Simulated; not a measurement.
## NiI2 monolayer: the Hubbard U worked by hand

Given the printed responses of NiI2 monolayer, obtain U by hand and check it against the program.

Program: an electronic-structure code. Level of theory: LDA, U by linear response; plane waves, collinear spin, no spin–orbit coupling. Results are calculated unless marked as measured.

### 1. The starting structure

The cell holds 3 atoms: 1 Ni and 2 I. Its edges and angles: a = 3.892 Å, b = 3.892 Å, c = 18.272 Å, α = 90.0°, β = 90.0°, γ = 120.0°. It derives from NiI2. one layer cut from the bulk crystal, unrelaxed, 15 A of vacuum. Vacuum lies along c.

### 2. The response run

Contents of input.yaml:

```yaml
crystal:
  lattice:
    - [3.892000074, 0.0, 0.0]
    - [-1.946000037, 3.370570936, 0.0]
    - [0.0, 0.0, 18.272333]
  atoms:
    - { symbol: Ni, position: [0.0, 0.0, 0.5], spin: 1.7 }
    - { symbol: I, position: [0.666666667, 0.333333333, 0.589543] }
    - { symbol: I, position: [0.333333333, 0.666666667, 0.410457] }
magnetization:
  spin_polarized: true
kpoints:
  mp_grid: { grid: [6, 6, 1] }
hamiltonian:
  xc: lda
  hubbard:
    sites: [{ species: Ni, l: d, u_eff: linear-response }]
    lr: { qmesh: [2, 2, 1] }
scf:
  occupations: { method: fermi_dirac, width: 0.05 }
output:
  eigenvalues: true
```

Run with:

```
$ dft run input.yaml --threads 2 --pin off --max-ram 5120MiB --backend cpu --events-out ev --progress --plain --runs-dir out
```

Numbers of over 12 decimals in the logs are rounded to 6 here.

What it wrote:

```text
Ni: projections on atomic orbitals take those of the free atom [Ne] 3s2 3p6 3d8 4s2, of charge +0.00 (hamiltonian.pseudopotentials.projection_atoms); the dataset's partial waves leave at most 1.6e-6 of an orbital's norm unspanned inside its sphere
[...]
k-point 1 ↑: bands = [... 22 lower, -2.5739, -2.2476, -1.9354, -1.6438, -0.9521, 3.4942, 4.2180, 4.7340, ... 3 higher]
  k-point 2 ↑: bands = [... 22 lower, -4.1733, -3.1486, -2.3319, -1.8759, -1.1919, 2.4648, 4.3368, 4.9062, ... 3 higher]
  k-point 6 ↓: bands = [... 22 lower, -3.7230, -2.7792, -2.7792, 0.1746, 0.1746, 2.9085, 5.2951, 5.2951, ... 3 higher]
Occupation matrices written to <dir>
[key lines of the parts left out:]
SCF converged after 29 iterations
Magnetization: 2.0000 μB (27.0000 up, 25.0000 down)
Free energy (F): -20483.251248 eV
Fermi energy:    -0.439348 eV
```

Elapsed: 1.9 min, on 2 threads of Arm Neoverse N1, shared host; peak memory 0.79 GiB.

The cell holds one Ni shell, so at each wavevector the bare response χ₀ and the screened one χ are single numbers (electrons per eV of shift):

| q (fractions) | weight | χ₀ | χ |
| --- | --- | --- | --- |
| 0 0 0 | 0.25 | -0.3985 | -0.1235 |
| 0 -0.5 0 | 0.75 | -0.8648 | -0.1353 |

### 3. U from the wavevectors

In the supercell that the mesh stands for, the matrices χ₀ and χ are diagonal in q. The on-site element of χ₀⁻¹ − χ⁻¹ is then the weighted mean of 1/χ₀(q) − 1/χ(q):

| q | 1/χ₀ | 1/χ | difference (eV) | × weight |
| --- | --- | --- | --- | --- |
| 0 0 0 | -2.509 | -8.097 | 5.588 | 1.397 |
| 0 -0.5 0 | -1.156 | -7.391 | 6.235 | 4.676 |

The sum is U = 6.07 eV.

### 4. Outcome

```
U by hand                          : 6.07 eV
the program's plain matrix element : 6.07 eV
the U that it reports              : 6.16 eV
```

**Reading.** The hand sum gives 6.07 eV against the program's plain element of 6.07 eV; it reports 6.16 eV, after a correction for the finite mesh. The point q = 0 alone, where all images are shifted together, would give 5.59 eV. Inverting the averaged responses instead, 1/⟨χ₀⟩ − 1/⟨χ⟩ = 6.22 eV, leaves out how a shift on one site moves its neighbours. U belongs to the state on which the response was measured and to the projectors (the default); the state printed in the log is the closing SCF at the computed U.

[Logs and program files are shortened in this print: banners, set-up blocks, solver, clock and traceback lines can be left out without a mark of their own.]

[Logs are printed without paths, hosts, clocks, repeated set-up lines and the standing remarks that a program may print on its own settings, such as how far it seeks lower states.]

[Hosts, paths, dates, database ids (printed as entryN), source tags and the programs' standing remarks are cut or masked in the printed files.]

[Where a cell is said to come from a database of computed structures, the database is the Materials Project.]
